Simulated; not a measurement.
# From LDA to G0W0: MgO (4H polytype) (P6_3mc)

Wanted: the gap of MgO (4H polytype) (P6_3mc) with a many-body correction, and the time that it takes.

Calculated with an electronic-structure code; LDA, then G0W0 on it, plane waves, PAW.

The structure was built from a prototype and need not be the compound's stable phase.

## (1) Starting point

The structure is hexagonal, space group P6_3mc (No. 186). Conventional cell: a = 3.216 Å, b = 3.216 Å, c = 10.283 Å, α = 90.00°, β = 90.00°, γ = 120.00°. Nearest to Mg lie 4 O at 1.95 to 1.97 Å. Nearest to Mg lie 4 O at 1.95 to 1.96 Å. Nearest to O lie 4 Mg at 1.96 to 1.97 Å. Nearest to O lie 4 Mg at 1.95 Å. Farther neighbours and most contacts between anions are not listed.

As a file:

```cif
data_structure
_symmetry_space_group_name_H-M 'P 1'
_symmetry_Int_Tables_number 1
_cell_length_a 3.2156
_cell_length_b 3.2156
_cell_length_c 10.2833
_cell_angle_alpha 90.000
_cell_angle_beta 90.000
_cell_angle_gamma 120.000
_cell_volume 92.09
loop_
_atom_site_label
_atom_site_type_symbol
_atom_site_fract_x
_atom_site_fract_y
_atom_site_fract_z
_atom_site_occupancy
Mg1 Mg 0.00000 0.00000 0.99778 1
Mg2 Mg 0.33333 0.66667 0.24911 1
Mg3 Mg 0.00000 0.00000 0.49778 1
Mg4 Mg 0.66667 0.33333 0.74911 1
O5 O 0.00000 0.00000 0.18923 1
O6 O 0.33333 0.66667 0.43888 1
O7 O 0.00000 0.00000 0.68923 1
O8 O 0.66667 0.33333 0.93888 1
```

The structure was relaxed with LDA. This is not the form that MgO usually takes at ambient conditions. The runs that relaxed it are not among those shown.

The logs state that the PAW files were generated under PBE.

## (2) The LDA band structure

Levels along a band path and on the mesh show where this functional puts the band edges.

This step: DFT, LDA, plane waves, PAW; PAW set soft_1.

File input.yaml:

```yaml
crystal:
  lattice:
    - [3.2156474705, 0.0, 0.0]
    - [-1.6078237353, 2.7848323991, 0.0]
    - [0.0, 0.0, 10.2832698745]
  atoms:
    - { symbol: Mg, position: [0.0, 0.0, -0.0022218417] }
    - { symbol: Mg, position: [0.3333333333, 0.6666666667, 0.2491126581] }
    - { symbol: Mg, position: [0.0, 0.0, 0.4977781583] }
    - { symbol: Mg, position: [0.6666666667, 0.3333333333, 0.7491126581] }
    - { symbol: O, position: [0.0, 0.0, 0.1892272191] }
    - { symbol: O, position: [0.3333333333, 0.6666666667, 0.4388819645] }
    - { symbol: O, position: [0.0, 0.0, 0.6892272191] }
    - { symbol: O, position: [0.6666666667, 0.3333333333, 0.9388819645] }
kpoints:
  mp_grid: { grid: [12, 12, 2] }
  band_path:
    path:
      - [[0.0, 0.0, 0.0], [0.5, 0.0, 0.0], [0.33333333, 0.33333333, 0.0], [0.0, 0.0, 0.0], [0.0, 0.0, 0.5], [0.5, 0.0, 0.5], [0.33333333, 0.33333333, 0.5], [0.0, 0.0, 0.5]]
      - [[0.5, 0.0, 0.5], [0.5, 0.0, 0.0]]
      - [[0.33333333, 0.33333333, 0.5], [0.33333333, 0.33333333, 0.0]]
    npoints: 10
hamiltonian:
  xc: lda
  pseudopotentials: { kind: paw, paw: { folder: soft_1 }, xc_functional: pbe }
scf:
  occupations: { method: fermi_dirac, width: 0.02 }
  n_extra_bands: 6
output:
  eigenvalues: true
  write_density: true
  write_potential: true
  elf: true
  volumetric_format: npy
```

Command:

```console
$ dft run input.yaml --threads 4 --pin off --max-ram 17510MiB --backend cpu --events-out ev --progress --plain --runs-dir out
```

Numbers of over 12 decimals in the logs are rounded to 6 here.

Log:

```text
scf.n_extra_bands = 6 over 32 filled bands (N_el = 64.0): the run solves 38 bands
Engine: dft, aarch64-unknown-linux-gnu
Pseudopotentials: kind: paw
Pseudopotential: Mg, paw, valence charge 10, recommended cutoff 420 eV (normal), soft_1/Mg.paw
Pseudopotential: O, paw, valence charge 6, recommended cutoff 420 eV (normal), soft_1/O.paw
Functional definition: SPW92
  exchange = slater_x
  correlation = pw_c
Crystal: 8 atoms, lattice volume = 92.087 Å³
Basis set: ecut = 420 eV, 1823 PW (Γ)
Bands: 38, of which v1, the nominal top of the filled ones, is band 32 counted from 1 (31 counted from 0)
Symmetry: 12 space group operations
Space group: P63mc (ITA 186), of the structure as read, at distance tolerance 4.5e-5 Å
k-points: 38 of 288
Non-local potential: Mg, projectors of the file, l = 0: 3, l = 1: 2, l = 2: 1
Non-local potential: O, projectors of the file, l = 0: 2, l = 1: 2, l = 2: 1
PAW form: soft (Blöchl's): semilocal exchange-correlation on the pseudo side does not see the compensation charge
PAW frozen core: Mg, regenerated for the run's functional, and the local potential with it (the file was generated under x = pbe(κ = 0.804, μ = 0.219515), c = pbe(β = 0.066725))
PAW frozen core: O, regenerated for the run's functional, and the local potential with it (the file was generated under x = pbe(κ = 0.804, μ = 0.219515), c = pbe(β = 0.066725))
PAW one-centre angular grid: Mg, 110 points (default); XC on 64 Gauss nodes
PAW one-centre angular grid: O, 110 points (default); XC on 64 Gauss nodes
Initial density: superposition of atomic densities (chi_scale 0.1, normalization cell, long waves kept (reshape's long-wave potential 0.00 eV rms))
Initial wavefunctions: pseudopotential atomic-orbital guess
Functional: x = slater, c = lda
SCF iter   1: F=—  HF=-9839.929796 eV  |F-HF|=—  |Δ(HF+E_count)|=         —  Δρ=6.64e-2  dr2=3.40e0  ethr=3.10e-3  ⟨swp⟩=6.5  Hψ=6308  notcnv=0
preconditioner: auto → Resta (q_TF=auto, 2.568 Å⁻¹)  ε∞=3.6  [insulator: Δε(μ)=4.017 eV  Ē_g=13.584 eV  σ=0.020 eV  W_gap=1.00  n_scr=38 (ndim 8)  ℏωp=21.9 eV  f_vac=0.000  D(μ)=0.00/eV (n_scr^D=0)  ε∞_Penn≈3.6]
SCF iter   2: F=—  HF=-9839.197568 eV  |F-HF|=—  |Δ(HF+E_count)|=   7.32e-1  Δρ=3.59e-2  dr2=1.07e0  ethr=3.10e-3  ⟨swp⟩=2.2  Hψ=2681  notcnv=0  defer=69
SCF iter   3: F=—  HF=-9838.990301 eV  |F-HF|=—  |Δ(HF+E_count)|=   2.07e-1  Δρ=8.82e-3  dr2=8.68e-2  ethr=1.67e-3  ⟨swp⟩=2.9  Hψ=2595  notcnv=0  defer=69
SCF iter   4: F=—  HF=-9838.976614 eV  |F-HF|=—  |Δ(HF+E_count)|=   1.37e-2  Δρ=4.81e-3  dr2=1.51e-2  ethr=1.36e-4  ⟨swp⟩=2.0  Hψ=2114  notcnv=0  defer=69
SCF iter   5: F=—  HF=-9838.973837 eV  |F-HF|=—  |Δ(HF+E_count)|=   2.78e-3  Δρ=1.04e-3  dr2=6.07e-4  ethr=2.35e-5  ⟨swp⟩=2.0  Hψ=2090  notcnv=0  defer=69
SCF iter   6: F=—  HF=-9838.974288 eV  |F-HF|=—  |Δ(HF+E_count)|=   4.51e-4  Δρ=3.71e-4  dr2=9.22e-5  ethr=9.48e-7  ⟨swp⟩=2.3  Hψ=1926  notcnv=0  defer=69
SCF iter   7: F=—  HF=-9838.974274 eV  |F-HF|=—  |Δ(HF+E_count)|=   1.43e-5  Δρ=7.75e-5  dr2=3.24e-6  ethr=1.44e-7  ⟨swp⟩=2.0  Hψ=2014  notcnv=0  defer=69
SCF iter   8: F=—  HF=-9838.974277 eV  |F-HF|=—  |Δ(HF+E_count)|=   3.33e-6  Δρ=1.24e-5  dr2=1.44e-7  ethr=5.07e-9  ⟨swp⟩=2.1  Hψ=1773  notcnv=0  defer=69
SCF iter   9: F=-9838.974277 eV  HF=-9838.974277 eV  |F-HF|=7.00e-10  |Δ(HF+E_count)|=   6.47e-8  Δρ=2.84e-6  dr2=6.31e-9  ethr=1.56e-10  ⟨swp⟩=8.2  Hψ=3931  notcnv=0
SCF 1 converged in 9 iterations: F = -9838.974277 eV  dr2 = 6.31e-9
  greatest PAW one-centre occupation: 1.000 electrons in one spin orbital (limit 2), on the Mg atom at site 3 (counted from 0), in its partial waves of l = 1
NSCF: frozen V_eff on 93 k-points
SCF converged after 9 iterations
Free energy (F): -9838.974277 eV
Harris-Foulkes:  -9838.974277 eV  (|F-HF|=7.00e-10)
Internal energy: -9838.974277 eV  (E = F + TS)
E sigma→0 (E₀):  -9838.974277 eV
Fermi energy:    6.472344 eV
--- Per-component energies (eV) ---
  E_band       = -1335.791215
  E_kinetic    = 966.324998
  E_local      = -7756.029852  (includes V_loc(G=0)·N_el)
  E_nonlocal   = 998.853764
  E_hartree    = 2655.252044
  E_xc         = -394.038901
  E_vxc        = -508.302187  (∫ρ·V_xc dr)
  E_paw        = -1723.422342  (= ΣΔE_a)
  E_vpaw       = -347.146726  (= ΣTr[D̂ρ^β])
  E_aug_tail   = 0.002105  (compensation charges beyond the density's cutoff)
  E_ewald      = -4586.905697
  E_core_change = 0.989603  (= ΣΔE_core)
  E_smearing   = -0.000000  (= −TS)
  E_closure    = -0.000000  (closes the sum)
  Σ components = -9838.974277   (vs F -9838.974277, Δ=0.00e0)
--- Band table (eV; the first three rows and the last of 38) ---
  k-point 0: bands = [... 28 lower, 4.3723, 4.4795, 4.4795, 4.6112, 8.3017, 10.6518, 10.7591, 13.3452, ... 2 higher]
  k-point 1: bands = [... 28 lower, 4.4451, 4.4451, 4.4451, 4.4451, 9.1441, 9.1441, 12.2687, 12.2687, ... 2 higher]
  k-point 2: bands = [... 28 lower, 4.3267, 4.3442, 4.4807, 4.5963, 8.6597, 10.8091, 10.9269, 13.5292, ... 2 higher]
  k-point 37: bands = [... 28 lower, 4.0129, 4.0129, 4.0662, 4.0662, 12.5469, 12.5469, 13.1680, 13.1680, ... 2 higher]
```

Run time: 6.6 s. Hardware: 4 threads of Arm Neoverse V1, shared host; peak memory 0.47 GiB; 26 s of CPU time.

Numbers from this step:

| Item | Value |
| --- | --- |
| filled bands | 32 |
| gap | 3.690 eV |
| valence top at | Γ |
| conduction bottom at | Γ |
| least direct gap | 3.690 eV |

Over mesh and path the gap is 3.690 eV, direct, at k = Γ.

The electronic bands at the labelled points (eV, zero at the top of the highest nominally filled band):

```tsv
point	band 29	band 30	band 31	band 32	band 33	band 34	band 35	band 36
Γ	-0.24	-0.13	-0.13	0.00	3.69	6.04	6.15	8.73
halfway	-0.45	-0.44	-0.19	-0.14	5.85	6.90	7.11	8.77
M	-0.62	-0.60	-0.32	-0.29	6.68	7.04	8.37	8.59
halfway	-0.72	-0.70	-0.40	-0.36	7.20	7.51	8.57	8.67
K	-1.05	-0.62	-0.62	-0.30	7.95	7.95	8.56	8.56
halfway	-0.58	-0.48	-0.44	-0.17	6.36	7.12	7.41	8.49
Γ	-0.24	-0.13	-0.13	0.00	3.69	6.04	6.15	8.73
halfway	-0.20	-0.20	-0.14	-0.14	3.93	5.29	6.89	8.35
A	-0.17	-0.17	-0.17	-0.17	4.53	4.53	7.66	7.66
halfway	-0.29	-0.29	-0.26	-0.26	6.17	6.17	8.05	8.05
L	-0.58	-0.58	-0.39	-0.39	6.95	6.95	8.28	8.28
halfway	-0.79	-0.79	-0.41	-0.41	7.39	7.39	8.54	8.54
H	-0.60	-0.60	-0.55	-0.55	7.94	7.94	8.56	8.56
halfway	-0.55	-0.55	-0.22	-0.22	6.60	6.60	8.06	8.06
A	-0.17	-0.17	-0.17	-0.17	4.53	4.53	7.66	7.66
jump to L	-0.58	-0.58	-0.39	-0.39	6.95	6.95	8.28	8.28
halfway	-0.64	-0.50	-0.40	-0.32	6.77	7.04	8.32	8.42
M	-0.62	-0.60	-0.32	-0.29	6.68	7.04	8.37	8.59
jump to H	-0.60	-0.60	-0.55	-0.55	7.94	7.94	8.56	8.56
halfway	-0.88	-0.58	-0.58	-0.38	7.94	7.94	8.56	8.56
K	-1.05	-0.62	-0.62	-0.30	7.95	7.95	8.56	8.56
```

ELF in the ac plane at fractional y = 0.000, with atoms of Mg and O within 0.2 Å of it. It is the smooth field of the valence electrons, not physical close to the nuclei.

Values, 24 rows by 14 columns, each cell a mean:
```
0.23 0.28 0.27 0.11 0.17 0.51 0.66 0.68 0.66 0.45 0.13 0.14 0.29 0.27
0.18 0.14 0.08 0.10 0.35 0.60 0.67 0.69 0.67 0.56 0.29 0.09 0.08 0.15
0.02 0.03 0.06 0.15 0.31 0.47 0.54 0.56 0.53 0.44 0.28 0.13 0.05 0.03
0.08 0.07 0.07 0.08 0.11 0.18 0.23 0.25 0.23 0.16 0.10 0.07 0.07 0.07
0.41 0.38 0.30 0.20 0.10 0.05 0.04 0.03 0.04 0.05 0.11 0.22 0.32 0.39
0.77 0.76 0.72 0.60 0.32 0.07 0.03 0.02 0.03 0.11 0.38 0.63 0.73 0.76
0.59 0.70 0.81 0.80 0.60 0.21 0.05 0.03 0.06 0.28 0.66 0.81 0.80 0.68
0.38 0.59 0.78 0.80 0.69 0.36 0.11 0.05 0.12 0.44 0.72 0.81 0.76 0.55
0.78 0.80 0.79 0.72 0.56 0.28 0.10 0.06 0.11 0.34 0.60 0.74 0.80 0.80
0.42 0.42 0.39 0.34 0.22 0.10 0.06 0.04 0.06 0.13 0.24 0.35 0.40 0.42
0.25 0.23 0.15 0.06 0.04 0.08 0.13 0.14 0.12 0.07 0.04 0.07 0.17 0.24
0.15 0.23 0.31 0.15 0.06 0.25 0.44 0.48 0.43 0.20 0.06 0.19 0.31 0.21
0.23 0.29 0.27 0.12 0.17 0.51 0.66 0.68 0.66 0.44 0.13 0.14 0.29 0.27
0.18 0.14 0.07 0.10 0.35 0.60 0.67 0.69 0.67 0.56 0.29 0.09 0.08 0.15
0.02 0.03 0.06 0.15 0.31 0.47 0.54 0.56 0.53 0.44 0.28 0.13 0.05 0.03
0.08 0.07 0.07 0.08 0.11 0.18 0.23 0.25 0.23 0.16 0.10 0.07 0.07 0.07
0.41 0.38 0.30 0.20 0.09 0.05 0.04 0.03 0.04 0.05 0.11 0.21 0.32 0.39
0.77 0.76 0.72 0.61 0.32 0.07 0.03 0.02 0.03 0.10 0.38 0.63 0.73 0.76
0.59 0.70 0.81 0.80 0.60 0.21 0.05 0.03 0.05 0.28 0.66 0.81 0.80 0.68
0.38 0.58 0.78 0.80 0.69 0.36 0.11 0.05 0.12 0.44 0.72 0.81 0.76 0.55
0.78 0.80 0.79 0.72 0.56 0.28 0.10 0.06 0.11 0.34 0.60 0.74 0.80 0.80
0.42 0.42 0.39 0.34 0.22 0.10 0.06 0.04 0.06 0.13 0.24 0.35 0.40 0.42
0.25 0.23 0.15 0.06 0.04 0.08 0.13 0.14 0.12 0.07 0.04 0.07 0.17 0.24
0.15 0.23 0.31 0.15 0.06 0.25 0.44 0.48 0.43 0.20 0.06 0.19 0.31 0.21
```
Columns run along a (3.2 Å), rows up along c (10.3 Å). Atoms in or near the plane, at fractional coordinates: Mg at (0.00, 0.00), Mg at (0.00, 0.50), O at (0.00, 0.19), O at (0.00, 0.69).

Valence density in the ac plane at fractional y = 0.000, with atoms of Mg and O within 0.2 Å of it. It is the smooth field of the valence electrons, not physical close to the nuclei.

Values in e/Å³, 24 rows by 14 columns, each cell a mean:
```
16 10  3  1  0  0  0  0  0  0  0  1  4 12
 1  1  0  0  0  0  0  0  0  0  0  0  0  1
 0  0  0  0  0  0  0  0  0  0  0  0  0  0
 0  0  0  0  0  0  0  0  0  0  0  0  0  0
 0  0  0  0  0  0  0  0  0  0  0  0  0  0
 1  1  1  0  0  0  0  0  0  0  0  0  1  1
 6  4  2  1  0  0  0  0  0  0  0  1  3  5
 8  6  3  1  0  0  0  0  0  0  1  1  3  6
 3  2  1  1  0  0  0  0  0  0  0  1  1  2
 1  0  0  0  0  0  0  0  0  0  0  0  0  0
 4  2  1  0  0  0  0  0  0  0  0  0  1  3
24 16  5  1  0  0  0  0  0  0  0  1  6 17
16 10  3  1  0  0  0  0  0  0  0  1  4 12
 1  1  0  0  0  0  0  0  0  0  0  0  0  1
 0  0  0  0  0  0  0  0  0  0  0  0  0  0
 0  0  0  0  0  0  0  0  0  0  0  0  0  0
 0  0  0  0  0  0  0  0  0  0  0  0  0  0
 1  1  1  0  0  0  0  0  0  0  0  0  1  1
 6  4  2  1  0  0  0  0  0  0  0  1  3  5
 8  6  3  1  0  0  0  0  0  0  1  1  3  6
 3  2  1  1  0  0  0  0  0  0  0  1  1  2
 1  0  0  0  0  0  0  0  0  0  0  0  0  0
 4  2  1  0  0  0  0  0  0  0  0  0  1  3
24 16  5  1  0  0  0  0  0  0  0  1  6 17
```
Columns run along a (3.2 Å), rows up along c (10.3 Å). Atoms in or near the plane, at fractional coordinates: Mg at (0.00, 0.00), Mg at (0.00, 0.50), O at (0.00, 0.19), O at (0.00, 0.69).

(Continued in part 2 of 2.)

[Paths, hosts, dates, memory and timing lines, banners, echoed tables and standing remarks are left out of the program output.]

[Logs are printed without paths, hosts, clocks, repeated set-up lines and the standing remarks that a program may print on its own settings, such as how far it seeks lower states.]

[Runs of the session that timed out or met a known fault of the program may be left out.]

[Cells called generated may have been cut or substituted from an entry of the Crystallography Open Database or the Materials Project.]

[Hosts, paths, dates, database ids (printed as entryN), source tags and the programs' standing remarks are cut or masked in the printed files.]

[Where an RPA ε∞ is given, it is that of the G0W0 mesh and is not shown converged in it. Names of k-points follow the symmetry that the program found, which can be lower than the space group named. Band edges on a path are those of the sampled points; other points can move an edge, and change direct to indirect where valleys lie close.]

[Hybrid gaps are those of their k-mesh and are not shown converged in it.]
